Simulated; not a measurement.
# 1T-ZrSSe monolayer in a perpendicular field

Aim: how the 1T-ZrSSe monolayer screens a field along its normal, and what the field does to its bands. A positive field points along +c.

Method: plane-wave DFT, PBE-D3(BJ), built-in PAW (set soft_1); PAW set soft_1.

## (1) Starting point

The cell holds 3 atoms: 1 Se, 1 Zr and 1 S. Its edges and angles: a = 3.740 Å, b = 3.740 Å, c = 37.602 Å, α = 90.0°, β = 90.0°, γ = 120.0°. Vacuum lies along c.

## (2) Relaxation

The starting cell is a guess, so the in-plane lattice and the atoms are relaxed first, with the slab cut off from its images along the normal.

Contents of input.yaml:

```yaml
crystal:
  lattice:
    - [3.74, 0.0, 0.0]
    - [-1.87, 3.2389350102, 0.0]
    - [0.0, 0.0, 37.6022577791]
  atoms:
    - { symbol: Se, position: [0.6666666667, 0.3333333333, 0.4560896343] }
    - { symbol: Zr, position: [0.0, 0.0, 0.5032857557] }
    - { symbol: S, position: [0.3333333333, 0.6666666667, 0.5439103657] }
  periodic: [true, true, false]
kpoints:
  mp_grid: { grid: [12, 12, 1] }
hamiltonian:
  xc: pbe
  dispersion: d3bj
  pseudopotentials: { kind: paw, paw: { folder: soft_1 } }
scf:
  occupations: { method: fermi_dirac, width: 0.05 }
  convergence: { dr2_threshold: 1.0e-09 }
relax:
  f_tol: 0.004
  max_steps: 90
  cell: {}
output:
  write_potential: true
  write_density: true
  volumetric_format: npy
```

Launch:

```sh
dft run input.yaml --threads 2 --pin off --max-ram 3072MiB --backend cpu --events-out ev --progress --plain --runs-dir out
```

The runs that follow: atoms held, field 0; atoms held, field 0.1 V/Å; single point, field -0.1 V/Å; response, atoms held. Settings of the main run: cutoff 420 eV, 12×12×1 k-mesh, smearing width 0.02585 eV, 1 layers, stack 1T-ZrSSe monolayer, PAW set soft 1.

**Question.** What will these runs give for the equivalent conductor thickness, atoms held?

The induced dipole equals that of a perfect conductor 4.99 Å thick, while the outer atoms lie 3.05 Å apart; an out-of-plane ε follows only once a thickness t is chosen, by 1 − 1/ε = 4.99 Å / t. The two faces differ: the vacuum level above lies 0.03 eV lower than the one below. The gap stays within 0.01 eV of 0.62 eV over the fields run, up to 0.1 V/Å in size.

```
gap without field                          : 0.623 eV
ionisation energy, upper face              : 5.77 eV
electron affinity, upper face              : 5.14 eV
step between the vacuum levels             : -0.0304 eV
equivalent conductor thickness, atoms held : 4.99 Å
```

Semilocal functionals give gaps that are too small, and excitons are not included. Spin-orbit coupling is left out.

Measured cost of this study's runs, whether or not they are used above (PBE-D3(BJ), ZrSeS, 3 atoms, k-mesh 12×12×1, cutoff 420 eV), all on 2 threads of AMD EPYC 7B13 (Zen 3), shared host:

| run | runs | wall time |
| --- | --- | --- |
| cell relaxation | 1 | 44 s |
| SCF, bands and DOS | 1 | 8.3 s |
| SCF and bands | 2 | 8.1 to 8.6 s each |

[Logs are printed without paths, hosts, clocks, repeated set-up lines and the standing remarks that a program may print on its own settings, such as how far it seeks lower states.]

[Hosts, paths, dates, database ids (printed as entryN), source tags and the programs' standing remarks are cut or masked in the printed files.]

[Maps of the electrostatic potential energy from the program leave out the sawtooth potential of an applied field or a dipole correction, so their vacuum need not be flat; planar profiles and work functions include it.]
